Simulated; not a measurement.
## Stack of 2H-TiBr2 under Ga2S2, shifted by a third of the diagonal in a perpendicular field

What dipole does a perpendicular field induce in the stack of 2H-TiBr2 under Ga2S2, shifted by a third of the diagonal, and does the gap follow? A positive field points along +c.

Method: plane-wave DFT, PBE-D3(BJ), built-in PAW, in the first sound run; inputs show where later runs differ.

## (1) Set-up

The cell holds 7 atoms: 2 Br, 1 Ti, 2 S and 2 Ga. Cell: a = 3.601 Å, b = 3.601 Å, c = 53.190 Å, α = 90.0°, β = 90.0°, γ = 120.0°. Regions: layer 1: 2H-TiBr2, 3 atoms (2 Br and 1 Ti); layer 2: Ga2S2, 4 atoms (2 S and 2 Ga). Vacuum lies along c.

## (2) Relaxing the slab

The starting cell is a guess, so the in-plane lattice and the atoms are relaxed first, with the slab cut off from its images along the normal.

Contents of input.yaml:

```yaml
crystal:
  lattice:
    - [3.60108, 0.0, 0.0]
    - [-1.80054, 3.1186267611, 0.0]
    - [0.0, 0.0, 53.1903986432]
  atoms:
    - { symbol: Br, position: [0.3333333333, 0.6666666667, 0.395748115] }
    - { symbol: Ti, position: [0.0, 0.0, 0.4291342817] }
    - { symbol: Br, position: [0.3333333333, 0.6666666667, 0.4625204484] }
    - { symbol: S, position: [0.6666666667, 0.3333333333, 0.5208016435] }
    - { symbol: Ga, position: [0.3333333333, 0.6666666667, 0.539590294] }
    - { symbol: Ga, position: [0.3333333333, 0.6666666667, 0.5854632346] }
    - { symbol: S, position: [0.6666666667, 0.3333333333, 0.604251885] }
  periodic: [true, true, false]
kpoints:
  mp_grid: { grid: [12, 12, 1] }
hamiltonian:
  xc: pbe
  dispersion: d3bj
scf:
  occupations: { method: fermi_dirac, width: 0.05 }
  convergence: { dr2_threshold: 1.0e-09 }
relax:
  f_tol: 0.004
  max_steps: 90
  cell: {}
output:
  write_potential: true
  write_density: true
  volumetric_format: npy
```

On the command line:

```console
dft run input.yaml --threads 4 --pin off --max-ram 6144MiB --backend cpu --events-out ev --progress --plain --runs-dir out
```

Numbers of over 12 decimals in the logs are rounded to 6 here.

The log of the run:

```text
Warning: relax.cell: scf.convergence.dr2_threshold = 1e-9 eV is looser than the 1.57372361768e-10 eV advised for a relaxation that steers and ends on the stress (1e-10 eV for each atom of the cell: 7, times the square of relax.cell.stress_2d_tol = 0.05 N/m over 21.1 Å (the atoms' height at the walk's start and 5 Å past either face), 2.371e-2 GPa, over a crystal's default 0.05). What an SCF threshold leaves in a stress goes as its square root, and in the free energy as the threshold itself, and one threshold admits the most on a small cell: [figures from the program's tests cut] Set scf.convergence.dr2_threshold to 1.57372361768e-10 eV or tighter. [rest of the remark cut]
Engine: dft, aarch64-unknown-linux-gnu
Pseudopotentials: kind: paw
Pseudopotential: Br, paw, valence charge 7, recommended cutoff 420 eV (normal), Br.paw
Pseudopotential: Ti, paw, valence charge 12, recommended cutoff 420 eV (normal), Ti.paw
Pseudopotential: S, paw, valence charge 6, recommended cutoff 420 eV (normal), S.paw
Pseudopotential: Ga, paw, valence charge 13, recommended cutoff 420 eV (normal), Ga.paw
Functional definition: PBE
  parameter kappa = 0.804
  parameter beta = 0.066725
  exchange = pbe_x(kappa = kappa, mu = beta*pi^2/3)
  correlation = pbe_c(beta = beta)
Crystal: 7 atoms, lattice volume = 597.351 Å³
Basis set: ecut = 420 eV, 11517 PW (Γ), exchange–correlation on 50×50×720 points (8 copies of the dense FFT grid, shifted against one another)
Bands: 39, of which v1, the nominal top of the filled ones, is band 32 counted from 1 (31 counted from 0)
Symmetry: 6 space group operations
Space group: P3m1 (ITA 156), of the structure as read, at distance tolerance 8.4e-5 Å
k-points: 19 of 144 (time reversal used)
Non-local potential: Br, projectors of the file, l = 0: 2, l = 1: 2, l = 2: 2
Non-local potential: Ti, projectors of the file, l = 0: 3, l = 1: 2, l = 2: 3, l = 3: 1
Non-local potential: S, projectors of the file, l = 0: 2, l = 1: 2, l = 2: 2
Non-local potential: Ga, projectors of the file, l = 0: 2, l = 1: 2, l = 2: 3, l = 3: 1
PAW form: soft (Blöchl's): semilocal exchange-correlation on the pseudo side does not see the compensation charge
PAW one-centre angular grid: Br, 110 points (default); XC on 64 Gauss nodes
PAW one-centre angular grid: Ti, 590 points (default); XC on 64 Gauss nodes
PAW one-centre angular grid: S, 110 points (default); XC on 64 Gauss nodes
PAW one-centre angular grid: Ga, 590 points (default); XC on 64 Gauss nodes
Initial density: superposition of atomic densities (neutral atoms: chi_scale 0, normalization atom), corrected by the library's trained network
Initial wavefunctions: pseudopotential atomic-orbital guess
Functional: x = pbe(κ = 0.804, μ = 0.219515), c = pbe(β = 0.066725)
SCF iter   1: F=—  HF=-17443.720322 eV  |F-HF|=—  |Δ(HF+E_count)|=         —  Δρ=1.51e-3  dr2=3.89e-2  ethr=1.77e-3  ⟨swp⟩=14.4  Hψ=4830  notcnv=0
preconditioner: auto → Resta (q_TF=auto, 1.880 Å⁻¹)  ε∞=2.0  [insulator: Δε(μ)=0.688 eV  Ē_g=11.596 eV  σ=0.050 eV  W_gap=1.00  n_scr=30 (ndim 8)  ℏωp=11.4 eV  f_vac=0.722  D(μ)=0.01/eV (n_scr^D=0)  ε∞_Penn≈2.0  vacuum switching on, ρ_ref=9.8e-3 e/Å³]
SCF iter   2: F=—  HF=-17443.720670 eV  |F-HF|=—  |Δ(HF+E_count)|=   3.47e-4  Δρ=1.05e-3  dr2=2.62e-2  ethr=6.07e-5  ⟨swp⟩=4.2  Hψ=1924  notcnv=0
SCF iter   3: F=—  HF=-17443.718422 eV  |F-HF|=—  |Δ(HF+E_count)|=   2.25e-3  Δρ=5.45e-4  dr2=3.29e-3  ethr=4.10e-5  ⟨swp⟩=3.1  Hψ=1175  notcnv=0
SCF iter   4: F=—  HF=-17443.719233 eV  |F-HF|=—  |Δ(HF+E_count)|=   8.11e-4  Δρ=2.60e-4  dr2=5.22e-4  ethr=5.15e-6  ⟨swp⟩=3.1  Hψ=1529  notcnv=0
SCF iter   5: F=—  HF=-17443.719472 eV  |F-HF|=—  |Δ(HF+E_count)|=   2.39e-4  Δρ=1.03e-4  dr2=7.08e-5  ethr=8.15e-7  ⟨swp⟩=3.4  Hψ=1499  notcnv=0
SCF iter   6: F=—  HF=-17443.719482 eV  |F-HF|=—  |Δ(HF+E_count)|=   9.61e-6  Δρ=3.96e-5  dr2=1.73e-5  ethr=1.11e-7  ⟨swp⟩=2.8  Hψ=1230  notcnv=0
SCF iter   7: F=—  HF=-17443.719483 eV  |F-HF|=—  |Δ(HF+E_count)|=   5.20e-7  Δρ=1.41e-5  dr2=1.25e-6  ethr=2.71e-8  ⟨swp⟩=2.6  Hψ=1261  notcnv=0
SCF iter   8: F=—  HF=-17443.719514 eV  |F-HF|=—  |Δ(HF+E_count)|=   3.13e-5  Δρ=5.34e-6  dr2=1.93e-7  ethr=1.96e-9  ⟨swp⟩=2.9  Hψ=1502  notcnv=0
SCF iter   9: F=—  HF=-17443.719514 eV  |F-HF|=—  |Δ(HF+E_count)|=   3.00e-7  Δρ=3.53e-6  dr2=1.75e-7  ethr=3.02e-10  ⟨swp⟩=2.8  Hψ=1446  notcnv=0
SCF iter  10: F=—  HF=-17443.719514 eV  |F-HF|=—  |Δ(HF+E_count)|=   2.89e-8  Δρ=9.01e-7  dr2=5.56e-9  ethr=2.73e-10  ⟨swp⟩=2.7  Hψ=1068  notcnv=0
SCF iter  11: F=—  HF=-17443.719514 eV  |F-HF|=—  |Δ(HF+E_count)|=   1.61e-8  Δρ=4.22e-7  dr2=1.07e-9  ethr=1.56e-12  ⟨swp⟩=12.3  Hψ=6606  notcnv=0
SCF iter  12: F=-17443.719514 eV  HF=-17443.719514 eV  |F-HF|=6.55e-10  |Δ(HF+E_count)|=   2.30e-9  Δρ=1.09e-7  dr2=1.21e-10  ethr=1.56e-12  ⟨swp⟩=9.5  Hψ=4882  notcnv=0
SCF 1 converged in 12 iterations: F = -17443.719514 eV  dr2 = 1.21e-10
  greatest PAW one-centre occupation: 0.999 electrons in one spin orbital (limit 2), on the Ti atom at site 1 (counted from 0), in its partial waves of l = 0
relax step   1: F+E_penalty+E_count = -17443.71951414 eV  Δ(F+E_penalty+E_count) = +0.000e0 eV  max|allowed force component| = 1.035e0 eV/Å  Δτ_max = 0.0000 Å  P = -3.161 N/m  Ω = 597.351 Å³  fix = [c, alpha, beta]  reactions: c -0.000 N/m  (12 SCF iters, accepted)
Crystal: 7 atoms, lattice volume = 584.305 Å³
Basis set: ecut = 420 eV, 11271 PW (Γ), exchange–correlation on 50×50×720 points (8 copies of the dense FFT grid, shifted against one another)
Initial density: handed on by an earlier stage of this run
Initial wavefunctions: those handed on with the density
iter 1 solved again at ethr=6.20e-4 eV; its pass at ethr=3.10e-3 eV (dr2=3.97e-1 eV) is discarded
SCF iter   1: F=—  HF=-17443.996194 eV  |F-HF|=—  |Δ(HF+E_count)|=         —  Δρ=5.41e-3  dr2=3.98e-1  ethr=6.20e-4  ⟨swp⟩=2.0  Hψ=5479  notcnv=0
preconditioner: auto → Resta (q_TF=auto, 1.887 Å⁻¹)  ε∞=2.0  [insulator: Δε(μ)=0.574 eV  Ē_g=11.788 eV  σ=0.050 eV  W_gap=0.99  n_scr=30 (ndim 8)  ℏωp=11.5 eV  f_vac=0.724  D(μ)=0.01/eV (n_scr^D=0)  ε∞_Penn≈2.0  vacuum switching on, ρ_ref=1.0e-2 e/Å³]
SCF iter   2: F=—  HF=-17444.010995 eV  |F-HF|=—  |Δ(HF+E_count)|=   1.48e-2  Δρ=7.32e-3  dr2=1.81e0  ethr=6.20e-4  ⟨swp⟩=3.9  Hψ=1873  notcnv=0  recentre
preconditioner: auto → LDOS  [metal: Δε(μ)=0.052 eV  Ē_g=12.259 eV  σ=0.050 eV  W_gap=0.25  n_scr=30 (ndim 8)  ℏωp=11.5 eV  f_vac=0.724  D(μ)=2.18/eV (n_scr^D=12)  β→1.0]
SCF iter   3: F=—  HF=-17443.939017 eV  |F-HF|=—  |Δ(HF+E_count)|=   7.20e-2  Δρ=2.45e-3  dr2=7.37e-2  ethr=6.20e-4  ⟨swp⟩=3.9  Hψ=1360  notcnv=0  defer=1
[...]
SCF 3 converged in 12 iterations: F = -17443.953331 eV  dr2 = 7.58e-10
relax step   3: F+E_penalty+E_count = -17443.95333124 eV  Δ(F+E_penalty+E_count) = -2.618e-2 eV  max|allowed force component| = 4.444e-1 eV/Å  Δτ_max = 0.1437 Å  P = +0.711 N/m  Ω = 559.845 Å³  energy of the carried Pulay correction = +1.542e-3 eV  fix = [c, alpha, beta]  reactions: c +0.000 N/m  (12 SCF iters, accepted)
[...]
relax step   4: F+E_penalty+E_count = -17443.98824328 eV  Δ(F+E_penalty+E_count) = -3.491e-2 eV  max|allowed force component| = 1.273e-1 eV/Å  Δτ_max = 0.1877 Å  P = -0.321 N/m  Ω = 570.728 Å³  energy of the carried Pulay correction = +1.084e-3 eV  fix = [c, alpha, beta]  reactions: c -0.000 N/m  (12 SCF iters, accepted)
[...]
relax step   5: F+E_penalty+E_count = -17443.99355044 eV  Δ(F+E_penalty+E_count) = -5.307e-3 eV  max|allowed force component| = 4.229e-2 eV/Å  Δτ_max = 0.1117 Å  P = -0.196 N/m  Ω = 571.610 Å³  energy of the carried Pulay correction = +1.048e-3 eV  fix = [c, alpha, beta]  reactions: c -0.000 N/m  (12 SCF iters, accepted)
[...]
relax step   6: F+E_penalty+E_count = -17443.99401653 eV  Δ(F+E_penalty+E_count) = -4.661e-4 eV  max|allowed force component| = 1.062e-2 eV/Å  Δτ_max = 0.0092 Å  P = -0.045 N/m  Ω = 570.273 Å³  energy of the carried Pulay correction = +1.103e-3 eV  fix = [c, alpha, beta]  reactions: c -0.000 N/m  (10 SCF iters, accepted)
[...]
relax step   7: F+E_penalty+E_count = -17443.99403218 eV  Δ(F+E_penalty+E_count) = -1.565e-5 eV  max|allowed force component| = 4.049e-3 eV/Å  Δτ_max = 0.0016 Å  P = -0.018 N/m  Ω = 570.158 Å³  energy of the carried Pulay correction = +1.108e-3 eV  fix = [c, alpha, beta]  reactions: c -0.000 N/m  (8 SCF iters, accepted)
[...]
relax step   8: F+E_penalty+E_count = -17443.99403577 eV  Δ(F+E_penalty+E_count) = -3.581e-6 eV  max|allowed force component| = 7.528e-4 eV/Å  Δτ_max = 0.0002 Å  P = +0.000 N/m  Ω = 570.102 Å³  energy of the carried Pulay correction = +1.110e-3 eV  fix = [c, alpha, beta]  reactions: c +0.000 N/m  (6 SCF iters, accepted)
Basis set: ecut = 420 eV, 11031 PW (Γ), exchange–correlation on 48×48×720 points (8 copies of the dense FFT grid, shifted against one another)
Initial wavefunctions: pseudopotential atomic-orbital guess (no wavefunctions were taken with the density)
iter 1 solved again at ethr=1.94e-7 eV; its pass at ethr=3.10e-3 eV (dr2=1.24e-4 eV) is discarded
SCF iter   1: F=—  HF=-17443.992884 eV  |F-HF|=—  |Δ(HF+E_count)|=         —  Δρ=2.35e-5  dr2=8.50e-7  ethr=1.94e-7  ⟨swp⟩=6.2  Hψ=8088  notcnv=0
preconditioner: auto → LDOS  [insulator: Δε(μ)=0.391 eV  Ē_g=11.943 eV  σ=0.050 eV  W_gap=0.96  n_scr=32 (ndim 8)  ℏωp=11.6 eV  f_vac=0.721  D(μ)=0.06/eV (n_scr^D=2)  ε∞_Penn≈1.9  β→1.0]
SCF iter   2: F=—  HF=-17443.992897 eV  |F-HF|=—  |Δ(HF+E_count)|=   1.35e-5  Δρ=1.63e-5  dr2=7.69e-7  ethr=1.33e-9  ⟨swp⟩=3.6  Hψ=1984  notcnv=0
SCF iter   3: F=—  HF=-17443.992897 eV  |F-HF|=—  |Δ(HF+E_count)|=   6.94e-7  Δρ=9.24e-6  dr2=3.96e-7  ethr=1.20e-9  ⟨swp⟩=2.0  Hψ=1260  notcnv=0
SCF iter   4: F=—  HF=-17443.992896 eV  |F-HF|=—  |Δ(HF+E_count)|=   3.23e-7  Δρ=3.13e-6  dr2=4.88e-8  ethr=6.18e-10  ⟨swp⟩=2.6  Hψ=1307  notcnv=0
SCF iter   5: F=—  HF=-17443.992896 eV  |F-HF|=—  |Δ(HF+E_count)|=   4.06e-8  Δρ=5.94e-7  dr2=2.04e-9  ethr=7.62e-11  ⟨swp⟩=3.1  Hψ=1727  notcnv=0
SCF iter   6: F=-17443.992896 eV  HF=-17443.992896 eV  |F-HF|=8.11e-10  |Δ(HF+E_count)|=   1.10e-9  Δρ=1.33e-7  dr2=2.73e-10  ethr=1.56e-12  ⟨swp⟩=16.5  Hψ=6694  notcnv=0
SCF 9 converged in 6 iterations: F = -17443.992896 eV  dr2 = 2.73e-10
relax step   9: F+E_penalty+E_count = -17443.99289618 eV  Δ(F+E_penalty+E_count) = +1.140e-3 eV  max|allowed force component| = 8.104e-4 eV/Å  Δτ_max = 0.0000 Å  P = +0.003 N/m  Ω = 570.102 Å³  fix = [c, alpha, beta]  reactions: c +0.000 N/m  stress off target by 3.08e-3 N/m on what of the cell is left free  SCF on the basis re-selected at this cell (its energy is not comparable with the rows above)  (6 SCF iters)
basis re-selected at this cell: Δ(F+E_penalty+E_count) = +1.140e-3 eV, ΔP = +0.003 N/m vs the last step (what re-selecting the basis moved, of the pressure what is left beyond the Pulay correction that the steps carried, after the strain that the cell walked since its last selection, with what the two solves' SCF thresholds leave and, on support functions, any second-order correction that the steps lacked; it is no measure of the basis error at this ecutwfc). The dense FFT grid was sized anew with the basis: this SCF ran on 24×24×360 points, the steps before it on 25×25×360, so part of this shift can come from that change (see relax.cell in the input reference). [rest of the remark cut]
SCF converged after 6 iterations
Free energy (F): -17443.992896 eV
Harris-Foulkes:  -17443.992896 eV  (|F-HF|=8.11e-10)
Internal energy: -17443.992081 eV  (E = F + TS)
E sigma→0 (E₀):  -17443.992488 eV
Entropy (-TS):   -0.000816 eV (-0.117 meV/atom)
Fermi energy:    -3.846891 eV
--- Per-component energies (eV) ---
  E_band       = -1155.713188
  E_kinetic    = 985.023191
  E_local      = -312935.095165  (includes V_loc(G=0)·N_el)
  E_nonlocal   = 1058.064388
  E_hartree    = 155692.388821
  E_xc         = -958.809854
  E_vxc        = -620.048263  (∫ρ·V_xc dr)
  E_paw        = -10720.687700  (= ΣΔE_a)
  E_vpaw       = -1028.433706  (= ΣTr[D̂ρ^β])
  E_aug_tail   = -0.000107  (compensation charges beyond the density's cutoff)
  E_ewald      = 149437.037840
  E_disp       = -1.913495  (pairwise vdW)
  E_smearing   = -0.000816  (= −TS)
  E_closure    = 0.000000  (closes the sum)
  Σ components = -17443.992896   (vs F -17443.992896, Δ=0.00e0)
--- Forces (eV/Å), atoms counted from 1 ---
  atom   1  Br    -0.00000000     0.00000000    -0.00025611
  atom   2  Ti     0.00000000    -0.00000000     0.00000013
  atom   3  Br     0.00000000    -0.00000000     0.00030333
  atom   4  S      0.00000000    -0.00000000    -0.00011885
  atom   5  Ga     0.00000000     0.00000000     0.00081065
  atom   6  Ga     0.00000000     0.00000000    -0.00069135
  atom   7  S      0.00000000    -0.00000000    -0.00004631
  max |Σ_I F_I| component: 1.50e-6 eV/Å
--- 2D stress c σ (N/m, compression-positive) ---
        0.003079       0.000000       0.000000
        0.000000       0.003079       0.000000
        0.000000       0.000000       0.000000
  P = ½ c Tr σ = 0.0031 N/m
--- Band table (eV; the first three rows and the last of 19) ---
  k-point 0: bands = [... 28 lower, -6.7383, -6.7383, -6.3521, -4.1109, -3.1675, -3.0346, -3.0346, -2.9435, ... 3 higher]
  k-point 1: bands = [... 28 lower, -6.9547, -6.8459, -6.3045, -4.1417, -3.0921, -3.0380, -2.9892, -2.8597, ... 3 higher]
  k-point 2: bands = [... 28 lower, -7.2499, -7.1159, -6.2803, -4.2869, -3.0960, -3.0260, -2.9510, -2.6585, ... 3 higher]
  k-point 18: bands = [... 28 lower, -7.9770, -7.8400, -7.5493, -4.0218, -3.6110, -3.1370, -2.4343, -2.4162, ... 3 higher]
  the weakly bound empty levels are not read free of the cell's end (no_gap_told)
--- Relaxed structure (8 steps of the walk, 8 accepted, 1 SCFs on fresh bases) ---
  F+E_penalty+E_count = -17443.99289618 eV   max|allowed force component| = 8.104e-4 eV/Å   (the final SCF, on the basis selected at the relaxed cell)
  cell:  # Å, volume = 570.1021 Å³
    - [3.517988, 0, 0]
    - [-1.758994, 3.046667, 0]
    - [0, 0, 53.1903986432]
  atoms:
    - { symbol: Br, position: [0.333333, 0.666667, 0.397012] }
    - { symbol: Ti, position: [-4.781908835564049e-17, -5.334396625160131e-17, 0.428380] }
    - { symbol: Br, position: [0.333333, 0.666667, 0.459589] }
    - { symbol: S, position: [0.666667, 0.333333, 0.518985] }
    - { symbol: Ga, position: [0.333333, 0.666667, 0.540131] }
    - { symbol: Ga, position: [0.333333, 0.666667, 0.586111] }
    - { symbol: S, position: [0.666667, 0.333333, 0.607302] }
```

Wall time 1.8 min (4 threads of Arm Neoverse V2, shared host); peak memory 1.2 GiB; 7 min of CPU time.

Step by step:

```csv
step,energy less that of the first step (eV),largest force component (eV/Å),volume (Å³)
1,0.0000,1.0354,597.35
2,-0.2076,0.7294,584.31
3,-0.2338,0.4444,559.84
4,-0.2687,0.1273,570.73
5,-0.2740,0.0423,571.61
6,-0.2745,0.0106,570.27
7,-0.2745,0.0040,570.16
8,-0.2745,0.0008,570.10
9*,-0.2734,0.0008,570.10
```

Relaxation steps marked * repeat the geometry before them on a plane-wave basis chosen anew for their cell, so energy and pressure can jump there.

Forces are held to the 6 operations that the run works with; a distortion that breaks them can't arise in this run.

```csv
cell as run,before,after,change
a (Å),3.601,3.518,-2.3 %
b (Å),3.601,3.518,-2.3 %
```

The atoms that moved most (Å, along periodic axes as changes of fractional coordinates times the final cell, across vacuum about the mean position):

```csv
atom,dx,dy,dz,length
S7,0.000,0.000,0.162,0.162
Br3,0.000,0.000,-0.156,0.156
S4,0.000,0.000,-0.097,0.097
Br1,0.000,0.000,0.067,0.067
Ti2,0.000,0.000,-0.040,0.040
Ga6,0.000,0.000,0.034,0.034
Ga5,0.000,0.000,0.029,0.029
```

Numbers from this step:

- energy at zero smearing: -17443.9925 eV

The lattice constant a goes from 3.601 to 3.518 Å.

[end of part 1 of 3]

[Logs are printed without paths, hosts, clocks, repeated set-up lines and the standing remarks that a program may print on its own settings, such as how far it seeks lower states.]

[Hosts, paths, dates, database ids (printed as entryN), source tags and the programs' standing remarks are cut or masked in the printed files.]

[Maps of the electrostatic potential energy from the program leave out the sawtooth potential of an applied field or a dipole correction, so their vacuum need not be flat; planar profiles and work functions include it.]
